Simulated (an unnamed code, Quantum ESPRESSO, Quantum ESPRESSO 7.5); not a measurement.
**Band line-up of the CdS/ZnSe(110) superlattice, 5 + 5 layers, a = 5.723 Å**

Aim: valence and conduction offsets of the CdS/ZnSe(110) superlattice, 5 + 5 layers, a = 5.723 Å from the line-up of mean potentials.

Calculated with Quantum ESPRESSO 7.5; plane-wave DFT, LDA, GBRV ultrasoft pseudopotentials (cross-check by the unnamed code with PAW datasets).

## 1. The structure

The cell holds 20 atoms: 5 Cd, 5 S, 5 Zn and 5 Se. Cell: a = 5.723 Å, b = 4.047 Å, c = 20.234 Å, α = 90.0°, β = 90.0°, γ = 90.0°. Regions: CdS, 10 atoms (5 Cd and 5 S); ZnSe, 10 atoms (5 Zn and 5 Se). The structure's axis is c.

## 2. The superlattice in the unnamed code, atoms held

The atoms stay on the ideal cubic sites, so that each half of the superlattice is the very crystal whose bulk edges are computed below.

Contents of input.yaml:

```yaml
crystal:
  lattice:
    - [5.723, 0.0, 0.0]
    - [0.0, 4.0467721087, 0.0]
    - [0.0, 0.0, 20.2338605437]
  atoms:
    - { symbol: Cd, position: [0.0, 0.0, 0.0] }
    - { symbol: S, position: [0.25, 0.5, 0.0] }
    - { symbol: Cd, position: [0.5, 0.5, 0.1] }
    - { symbol: S, position: [0.75, 0.0, 0.1] }
    - { symbol: Cd, position: [0.0, 0.0, 0.2] }
    - { symbol: S, position: [0.25, 0.5, 0.2] }
    - { symbol: Cd, position: [0.5, 0.5, 0.3] }
    - { symbol: S, position: [0.75, 0.0, 0.3] }
    - { symbol: Cd, position: [0.0, 0.0, 0.4] }
    - { symbol: S, position: [0.25, 0.5, 0.4] }
    - { symbol: Zn, position: [0.5, 0.5, 0.5] }
    - { symbol: Se, position: [0.75, 0.0, 0.5] }
    - { symbol: Zn, position: [0.0, 0.0, 0.6] }
    - { symbol: Se, position: [0.25, 0.5, 0.6] }
    - { symbol: Zn, position: [0.5, 0.5, 0.7] }
    - { symbol: Se, position: [0.75, 0.0, 0.7] }
    - { symbol: Zn, position: [0.0, 0.0, 0.8] }
    - { symbol: Se, position: [0.25, 0.5, 0.8] }
    - { symbol: Zn, position: [0.5, 0.5, 0.9] }
    - { symbol: Se, position: [0.75, 0.0, 0.9] }
kpoints:
  mp_grid: { grid: [6, 8, 1] }
hamiltonian:
  xc: lda
scf:
  occupations: { method: fermi_dirac, width: 0.02 }
  convergence: { dr2_threshold: 1.0e-08 }
output:
  eigenvalues: true
  write_potential: true
  write_density: true
  volumetric_format: npy
checkpoint:
  write: relax.run
  compress: false
  write_wavefunctions: false
```

On the command line:

```console
> dft run input.yaml --threads 4 --pin off --max-ram 16384MiB --backend cpu --events-out ev --progress --plain --runs-dir out
```

Numbers of over 12 decimals in the logs are rounded to 6 here.

Log:

```text
Engine: dft, aarch64-unknown-linux-gnu
Pseudopotentials: kind: paw
Pseudopotential: Cd, paw, valence charge 20, recommended cutoff 420 eV (normal), Cd.paw
Pseudopotential: S, paw, valence charge 6, recommended cutoff 420 eV (normal), S.paw
Pseudopotential: Zn, paw, valence charge 12, recommended cutoff 420 eV (normal), Zn.paw
Pseudopotential: Se, paw, valence charge 16, recommended cutoff 420 eV (normal), Se.paw
Functional definition: SPW92
  exchange = slater_x
  correlation = pw_c
Crystal: 20 atoms, lattice volume = 468.610 Å³
Basis set: ecut = 420 eV, 9217 PW (Γ)
Bands: 162, of which v1, the nominal top of the filled ones, is band 135 counted from 1 (134 counted from 0)
Symmetry: 4 space group operations
Space group: Pmm2 (ITA 25), of the structure as read, at distance tolerance 7.8e-5 Å
k-points: 20 of 48 (time reversal used)
Non-local potential: Cd, projectors of the file, l = 0: 3, l = 1: 2, l = 2: 2, l = 3: 1
Non-local potential: S, projectors of the file, l = 0: 2, l = 1: 2, l = 2: 2
Non-local potential: Zn, projectors of the file, l = 0: 2, l = 1: 2, l = 2: 3, l = 3: 1
Non-local potential: Se, projectors of the file, l = 0: 2, l = 1: 2, l = 2: 3, l = 3: 1
PAW form: soft (Blöchl's): semilocal exchange-correlation on the pseudo side does not see the compensation charge
PAW frozen core: Cd, regenerated for the run's functional, and the local potential with it (the file was generated under x = pbe(κ = 0.804, μ = 0.219515), c = pbe(β = 0.066725))
PAW frozen core: S, regenerated for the run's functional, and the local potential with it (the file was generated under x = pbe(κ = 0.804, μ = 0.219515), c = pbe(β = 0.066725))
PAW frozen core: Zn, regenerated for the run's functional, and the local potential with it (the file was generated under x = pbe(κ = 0.804, μ = 0.219515), c = pbe(β = 0.066725))
PAW frozen core: Se, regenerated for the run's functional, and the local potential with it (the file was generated under x = pbe(κ = 0.804, μ = 0.219515), c = pbe(β = 0.066725))
PAW one-centre angular grid: Cd, 590 points (default); XC on 64 Gauss nodes
PAW one-centre angular grid: S, 110 points (default); XC on 64 Gauss nodes
PAW one-centre angular grid: Zn, 590 points (default); XC on 64 Gauss nodes
PAW one-centre angular grid: Se, 590 points (default); XC on 64 Gauss nodes
Initial density: superposition of atomic densities (neutral atoms: chi_scale 0, normalization atom), corrected by the library's trained network
Initial wavefunctions: pseudopotential atomic-orbital guess
Functional: x = slater, c = lda
SCF iter   1: F=—  HF=-88097.008821 eV  |F-HF|=—  |Δ(HF+E_count)|=         —  Δρ=7.19e-3  dr2=2.42e-1  ethr=1.77e-3  ⟨swp⟩=6.0  Hψ=11483  notcnv=0  defer=54
preconditioner: auto → Resta (q_TF=auto, 2.489 Å⁻¹)  ε∞=5.3  [insulator: Δε(μ)=0.807 eV  Ē_g=11.078 eV  σ=0.020 eV  W_gap=1.00  n_scr=130 (ndim 8)  ℏωp=23.0 eV  f_vac=0.121  D(μ)=0.00/eV (n_scr^D=0)  ε∞_Penn≈5.3]
SCF iter   2: F=—  HF=-88096.952353 eV  |F-HF|=—  |Δ(HF+E_count)|=   5.65e-2  Δρ=3.01e-3  dr2=4.21e-2  ethr=8.98e-5  ⟨swp⟩=2.0  Hψ=5469  notcnv=0  defer=410
SCF iter   3: F=—  HF=-88096.942577 eV  |F-HF|=—  |Δ(HF+E_count)|=   9.78e-3  Δρ=1.30e-3  dr2=5.24e-3  ethr=1.56e-5  ⟨swp⟩=2.0  Hψ=4600  notcnv=0  defer=410
SCF iter   4: F=—  HF=-88096.941520 eV  |F-HF|=—  |Δ(HF+E_count)|=   1.06e-3  Δρ=5.64e-4  dr2=1.20e-3  ethr=1.94e-6  ⟨swp⟩=2.0  Hψ=4009  notcnv=0  defer=410
SCF iter   5: F=—  HF=-88096.941094 eV  |F-HF|=—  |Δ(HF+E_count)|=   4.26e-4  Δρ=1.48e-4  dr2=1.24e-4  ethr=4.46e-7  ⟨swp⟩=2.0  Hψ=3930  notcnv=0  defer=410
SCF iter   6: F=—  HF=-88096.941118 eV  |F-HF|=—  |Δ(HF+E_count)|=   2.34e-5  Δρ=5.41e-5  dr2=1.56e-5  ethr=4.58e-8  ⟨swp⟩=2.5  Hψ=4583  notcnv=0  defer=410
SCF iter   7: F=—  HF=-88096.941219 eV  |F-HF|=—  |Δ(HF+E_count)|=   1.01e-4  Δρ=1.17e-5  dr2=7.98e-7  ethr=5.77e-9  ⟨swp⟩=2.2  Hψ=4568  notcnv=0  defer=410
SCF iter   8: F=—  HF=-88096.941219 eV  |F-HF|=—  |Δ(HF+E_count)|=   3.00e-7  Δρ=9.86e-6  dr2=2.85e-7  ethr=2.96e-10  ⟨swp⟩=2.0  Hψ=5130  notcnv=0  defer=410
SCF iter   9: F=—  HF=-88096.941219 eV  |F-HF|=—  |Δ(HF+E_count)|=   1.46e-7  Δρ=2.94e-6  dr2=2.84e-8  ethr=1.06e-10  ⟨swp⟩=2.0  Hψ=5130  notcnv=0  defer=410
SCF iter  10: F=-88096.941219 eV  HF=-88096.941219 eV  |F-HF|=1.60e-9  |Δ(HF+E_count)|=   1.47e-9  Δρ=9.41e-7  dr2=4.48e-9  ethr=3.70e-12  ⟨swp⟩=9.2  Hψ=13473  notcnv=0
SCF 1 converged in 10 iterations: F = -88096.941219 eV  dr2 = 4.48e-9
  greatest PAW one-centre occupation: 1.000 electrons in one spin orbital (limit 2), on the Cd atom at site 8 (counted from 0), in its partial waves of l = 0
SCF converged after 10 iterations
Free energy (F): -88096.941219 eV
Harris-Foulkes:  -88096.941219 eV  (|F-HF|=1.60e-9)
Internal energy: -88096.941219 eV  (E = F + TS)
E sigma→0 (E₀):  -88096.941219 eV
Fermi energy:    7.255942 eV
--- Per-component energies (eV) ---
  E_band       = -4491.337072
  E_kinetic    = 4317.678321
  E_local      = -42494.294946  (includes V_loc(G=0)·N_el)
  E_nonlocal   = 492.282044
  E_hartree    = 19579.941570
  E_xc         = -2553.467073
  E_vxc        = -2304.776928  (∫ρ·V_xc dr)
  E_paw        = -40500.467317  (= ΣΔE_a)
  E_vpaw       = -3662.104900  (= ΣTr[D̂ρ^β])
  E_aug_tail   = -0.004692  (compensation charges beyond the density's cutoff)
  E_ewald      = -26962.080475
  E_core_change = 23.471350  (= ΣΔE_core)
  E_smearing   = -0.000000  (= −TS)
  E_closure    = -0.000000  (closes the sum)
  Σ components = -88096.941219   (vs F -88096.941219, Δ=0.00e0)
--- Band table (eV; the first three rows and the last of 20) ---
  k-point 0: bands = [... 131 lower, 6.6428, 6.7685, 6.7688, 6.7779, 7.7160, 9.1134, 9.1246, 9.7693, ... 23 higher]
  k-point 1: bands = [... 131 lower, 6.2230, 6.2302, 6.5560, 6.7311, 8.5221, 9.5668, 9.5824, 10.0886, ... 23 higher]
  k-point 2: bands = [... 131 lower, 5.7725, 5.7729, 5.9692, 6.5770, 9.4736, 10.1966, 10.2131, 10.4412, ... 23 higher]
  k-point 19: bands = [... 131 lower, 5.8806, 5.8974, 5.9523, 5.9749, 9.2075, 9.3639, 10.3564, 10.5294, ... 23 higher]
```

Wall time 73 s (4 threads of Arm Neoverse V1, shared host); peak memory 2.3 GiB; 4.7 min of CPU time.

Read from the output:

| Item | Value |
| --- | --- |
| free energy | -88096.9412 eV |
| Fermi energy | 7.256 eV |
| gap by band count | 0.9381 eV |
| symmetry operations | 4 |

## 3. Self-consistent run of bulk CdS

Each bulk is run alone at the common lattice constant, to place its band edges against its own mean potential.

Level of this step: plane-wave DFT, LDA, GBRV ultrasoft pseudopotentials (Quantum ESPRESSO 7.5).

System of this step: CdS, zinc blende at a = 5.723 Å. It takes space group F-43m (No. 216, cubic). The conventional cell has a = 5.723 Å, b = 5.723 Å, c = 5.723 Å, α = 90.00°, β = 90.00°, γ = 90.00°. Cd has 4 S at 2.48 Å nearest. Nearest to S lie 4 Cd at 2.48 Å. Farther neighbours and most contacts between anions are not listed.

Contents of a.in:

```
&control
  prefix = 'a'
  outdir = './out'
  pseudo_dir = './pseudo'
  calculation = 'scf'
  tprnfor = .true.
/
&system
  ibrav = 0
  nat = 4
  ntyp = 2
  ecutwfc = 40
  ecutrho = 200
  occupations = 'smearing'
  smearing = 'fd'
  degauss = 0.002
/
&electrons
  conv_thr = 1e-07
  mixing_beta = 0.5
  electron_maxstep = 120
/
ATOMIC_SPECIES
  Cd  112.4140  cd_lda_v1.uspp.F.UPF
  S   32.0600  s_lda_v1.4.uspp.F.UPF
CELL_PARAMETERS angstrom
  5.72300000000000 0.00000000000000 0.00000000000000
  0.00000000000000 4.04677210873061 0.00000000000000
  0.00000000000000 0.00000000000000 4.04677210873061
ATOMIC_POSITIONS crystal
  Cd  0.000000000000 0.000000000000 0.000000000000
  S   0.250000000000 0.500000000000 0.000000000000
  Cd  0.500000000000 0.500000000000 0.500000000000
  S   0.750000000000 0.000000000000 0.500000000000
K_POINTS automatic
  6 8 8 0 0 0
```

On the command line:

```console
> OMP_NUM_THREADS=1 mpirun -n 4 pw.x -nk 4 -in a.in > a.out
```

Log:

```text
Program PWSCF v.7.5 starts
[citation notice left out]

     Parallel version (MPI & OpenMP), running on       4 processor cores
     Number of MPI processes:                 4
     Threads/MPI process:                     1

     MPI processes distributed on     1 nodes
[...]
Current dimensions of program PWSCF are:
     Max number of different atomic species (ntypx) = 10
     Max number of k-points (npk) =  40000
     Max angular momentum in pseudopotentials (lmaxx) =  4
     Found identity + ( -0.5000 -0.5000 -0.5000) symmetry
     This is a supercell, fractional translations are disabled
     Message from routine setup:
     using ibrav=0 with symmetry is DISCOURAGED, use correct ibrav instead

     K-points division:     npool     =       4
     Subspace diagonalization in iterative solution of the eigenvalue problem:
     a serial algorithm will be used

     G-vector sticks info
     --------------------
     sticks:   dense  smooth     PW     G-vecs:    dense   smooth      PW
     Sum        1311    1057    321                30149    21695    3609

     Using Slab Decomposition

     bravais-lattice index     =            0
     lattice parameter (alat)  =      10.8149  a.u.
     unit-cell volume          =     632.4670 (a.u.)^3
     number of atoms/cell      =            4
     number of atomic types    =            2
     number of electrons       =        36.00
     number of Kohn-Sham states=           22
     kinetic-energy cutoff     =      40.0000  Ry
     charge density cutoff     =     200.0000  Ry
     scf convergence threshold =      1.0E-07
     mixing beta               =       0.5000
     number of iterations used =            8  plain     mixing
     Exchange-correlation=  SLA  PZ   NOGX NOGC
                           (   1   1   0   0   0   0   0)

     celldm(1)=  10.814903  celldm(2)=   0.000000  celldm(3)=   0.000000
     celldm(4)=   0.000000  celldm(5)=   0.000000  celldm(6)=   0.000000

     crystal axes: (cart. coord. in units of alat)
               a(1) = (   1.000000   0.000000   0.000000 )
               a(2) = (   0.000000   0.707107   0.000000 )
               a(3) = (   0.000000   0.000000   0.707107 )

     reciprocal axes: (cart. coord. in units 2 pi/alat)
               b(1) = (  1.000000  0.000000  0.000000 )
               b(2) = (  0.000000  1.414214  0.000000 )
               b(3) = (  0.000000  0.000000  1.414214 )

     PseudoPot. # 1 for Cd read from file:
     ./pseudo/cd_lda_v1.uspp.F.UPF
     Pseudo is Ultrasoft + core correction, Zval = 12.0
     Generated by new atomic code, or converted to UPF format
     Using radial grid of  889 points,  6 beta functions with:
                l(1) =   0
                l(2) =   0
                l(3) =   1
                l(4) =   1
                l(5) =   2
                l(6) =   2
     Q(r) pseudized with  6 coefficients,  rinner =    1.000   1.000   1.000
                                                       1.000   1.000

     PseudoPot. # 2 for S  read from file:
     ./pseudo/s_lda_v1.4.uspp.F.UPF
     Pseudo is Ultrasoft + core correction, Zval =  6.0
     Generated by new atomic code, or converted to UPF format
     Using radial grid of  907 points,  6 beta functions with:
                l(1) =   0
                l(2) =   0
                l(3) =   1
                l(4) =   1
                l(5) =   2
                l(6) =   2
     Q(r) pseudized with  8 coefficients,  rinner =    1.300   1.300   1.300
                                                       1.300   1.300

     atomic species   valence    mass     pseudopotential
     Cd               12.00   112.41400     Cd( 1.00)
     S                 6.00    32.06000     S ( 1.00)

      8 Sym. Ops. (no inversion) found

   Cartesian axes

     site n.     atom                  positions (alat units)
         1        Cd     tau(   1) = (   0.0000000   0.0000000   0.0000000  )
         2        S      tau(   2) = (   0.2500000   0.3535534   0.0000000  )
         3        Cd     tau(   3) = (   0.5000000   0.3535534   0.3535534  )
         4        S      tau(   4) = (   0.7500000   0.0000000   0.3535534  )

     number of k points=    60  Fermi-Dirac smearing, width (Ry)=  0.0020
                       cart. coord. in units 2pi/alat
        k(    1) = (   0.0000000   0.0000000   0.0000000), wk =   0.0052083
        k(    2) = (   0.0000000   0.0000000   0.1767767), wk =   0.0208333
        k(    3) = (   0.0000000   0.0000000   0.3535534), wk =   0.0208333
        k(    4) = (   0.0000000   0.0000000   0.5303301), wk =   0.0208333
        k(    5) = (   0.0000000   0.0000000  -0.7071068), wk =   0.0104167
        k(    6) = (   0.0000000   0.1767767   0.1767767), wk =   0.0208333
        k(    7) = (   0.0000000   0.1767767   0.3535534), wk =   0.0416667
        k(    8) = (   0.0000000   0.1767767   0.5303301), wk =   0.0416667
        k(    9) = (   0.0000000   0.1767767  -0.7071068), wk =   0.0208333
        k(   10) = (   0.0000000   0.3535534   0.3535534), wk =   0.0208333
[...]
k(   60) = (  -0.5000000  -0.7071068  -0.7071068), wk =   0.0052083

     Dense  grid:    30149 G-vectors     FFT dimensions: (  50,  36,  36)

     Smooth grid:    21695 G-vectors     FFT dimensions: (  45,  32,  32)

     Check: negative core charge=   -0.000001

     Initial potential from superposition of free atoms

     starting charge      34.9999, renormalised to      36.0000

     negative rho (up, down):  3.846E-02 0.000E+00
     Starting wfcs are   26 randomized atomic wfcs

     Self-consistent Calculation

     iteration #  1     ecut=    40.00 Ry     beta= 0.50
     Davidson diagonalization with overlap
     ethr =  1.00E-02,  avg # of iterations =  3.1

     Threshold (ethr) on eigenvalues was too large:
     Diagonalizing with lowered threshold

     Davidson diagonalization with overlap
     ethr =  5.49E-04,  avg # of iterations =  2.0

     negative rho (up, down):  3.746E-02 0.000E+00

     total energy              =    -277.33210071 Ry
     estimated scf accuracy    <       0.20467587 Ry

     iteration #  2     ecut=    40.00 Ry     beta= 0.50
[...]
negative rho (up, down):  3.802E-02 0.000E+00

[...]
total energy              =    -277.39256163 Ry
     estimated scf accuracy    <       0.01712254 Ry

     iteration #  3     ecut=    40.00 Ry     beta= 0.50
[...]
negative rho (up, down):  3.845E-02 0.000E+00

[...]
total energy              =    -277.39408240 Ry
     estimated scf accuracy    <       0.00201254 Ry

     iteration #  4     ecut=    40.00 Ry     beta= 0.50
[...]
negative rho (up, down):  3.843E-02 0.000E+00

[...]
total energy              =    -277.39440516 Ry
     estimated scf accuracy    <       0.00029283 Ry

     iteration #  5     ecut=    40.00 Ry     beta= 0.50
[...]
negative rho (up, down):  3.850E-02 0.000E+00

[...]
total energy              =    -277.39456052 Ry
     estimated scf accuracy    <       0.00000641 Ry

     iteration #  6     ecut=    40.00 Ry     beta= 0.50
[...]
negative rho (up, down):  3.855E-02 0.000E+00

[...]
total energy              =    -277.39457503 Ry
     estimated scf accuracy    <       0.00000933 Ry

     iteration #  7     ecut=    40.00 Ry     beta= 0.50
[...]
negative rho (up, down):  3.855E-02 0.000E+00

[...]
total energy              =    -277.39457833 Ry
     estimated scf accuracy    <       0.00000165 Ry

     iteration #  8     ecut=    40.00 Ry     beta= 0.50
[...]
negative rho (up, down):  3.855E-02 0.000E+00

[...]
End of self-consistent calculation

          k = 0.0000 0.0000 0.0000 (  2725 PWs)   bands (ev):

    -6.6621  -5.9920  -1.8731  -1.8731  -1.8731  -1.6553  -1.4577  -1.4577
    -1.3028  -1.3028  -1.1969  -0.8035   1.7696   3.9534   3.9534   6.1162
     6.1162   6.1162   7.0624   9.3209  10.3097  12.3911

          k = 0.0000 0.0000 0.1768 (  2687 PWs)   bands (ev):

    -6.6119  -5.9935  -1.8581  -1.8490  -1.8420  -1.6464  -1.4755  -1.4609
    -1.3090  -1.2993  -1.2124  -0.7319   1.7704   3.6443   4.0603   5.3005
     5.9065   6.0668   7.7879   9.6436  10.6445  12.1554

          k = 0.0000 0.0000 0.3536 (  2715 PWs)   bands (ev):

    -6.4786  -6.0069  -1.8159  -1.7928  -1.7309  -1.6555  -1.5260  -1.4168
    -1.3223  -1.2846  -1.2498  -0.6296   1.7486   3.2198   4.1589   4.3559
     5.3221   5.9079   8.7414  10.0946  11.4946  11.8963

          k = 0.0000 0.0000 0.5303 (  2694 PWs)   bands (ev):

    -6.3082  -6.0542  -1.7530  -1.7356  -1.6778  -1.5983  -1.5203  -1.3512
    -1.3291  -1.2901  -1.2394  -0.7271   1.8235   3.1111   3.2750   4.5337
     4.7738   5.6232   9.6380  10.4490  11.8305  12.0301

          k = 0.0000 0.0000-0.7071 (  2720 PWs)   bands (ev):

    -6.1552  -6.1552  -1.6995  -1.6994  -1.6779  -1.6777  -1.3498  -1.3497
    -1.3191  -1.3189  -1.0429  -1.0429   2.2875   2.2876   3.7811   3.7811
     5.2255   5.2255  10.3351  10.3351  12.0178  12.0179

          k = 0.0000 0.1768 0.1768 (  2705 PWs)   bands (ev):

    -6.5636  -5.9931  -1.8357  -1.8217  -1.8217  -1.6331  -1.5227  -1.4252
    -1.3235  -1.2874  -1.2298  -0.6775   1.7764   3.7041   3.7932   4.9952
     5.7346   5.7347   8.2865  10.0852  10.8527  11.6898

[...]
the Fermi energy is     6.6081 ev

!    total energy              =    -277.39457868 Ry
     estimated scf accuracy    <       0.00000002 Ry
     smearing contrib. (-TS)   =      -0.00000000 Ry
     internal energy E=F+TS    =    -277.39457868 Ry

     The total energy is F=E-TS. E is the sum of the following terms:
     one-electron contribution =     -71.76917112 Ry
     hartree contribution      =      63.24219141 Ry
     xc contribution           =     -94.89396519 Ry
     ewald contribution        =    -173.97363379 Ry

     convergence has been achieved in   8 iterations

     negative rho (up, down):  3.855E-02 0.000E+00

     Forces acting on atoms (cartesian axes, Ry/au):

     atom    1 type  1   force =     0.00000000    0.00000000    0.00000000
     atom    2 type  2   force =    -0.00000621    0.00000000    0.00000000
     atom    3 type  1   force =     0.00000000    0.00000000    0.00000000
     atom    4 type  2   force =     0.00000621    0.00000000    0.00000000

     Total force =     0.000009     Total SCF correction =     0.000047
     SCF correction compared to forces is large: reduce conv_thr to get better values

[...]
=------------------------------------------------------------------------------=
   JOB DONE.
=------------------------------------------------------------------------------=
```

Read from the output:

* free energy: -3774.1455 eV
* Fermi energy: 6.608 eV

The run needed 8 iterations to bring the estimated error under 1e-07 Ry.

[end of part 1 of 7]

[Logs are printed without paths, hosts, clocks, repeated set-up lines and the standing remarks that a program may print on its own settings, such as how far it seeks lower states.]

[Hosts, paths, dates, database ids (printed as entryN), source tags and the programs' standing remarks are cut or masked in the printed files.]

[Maps of the electrostatic potential energy from the unnamed code leave out the sawtooth potential of an applied field or a dipole correction, so their vacuum need not be flat; planar profiles and work functions include it.]
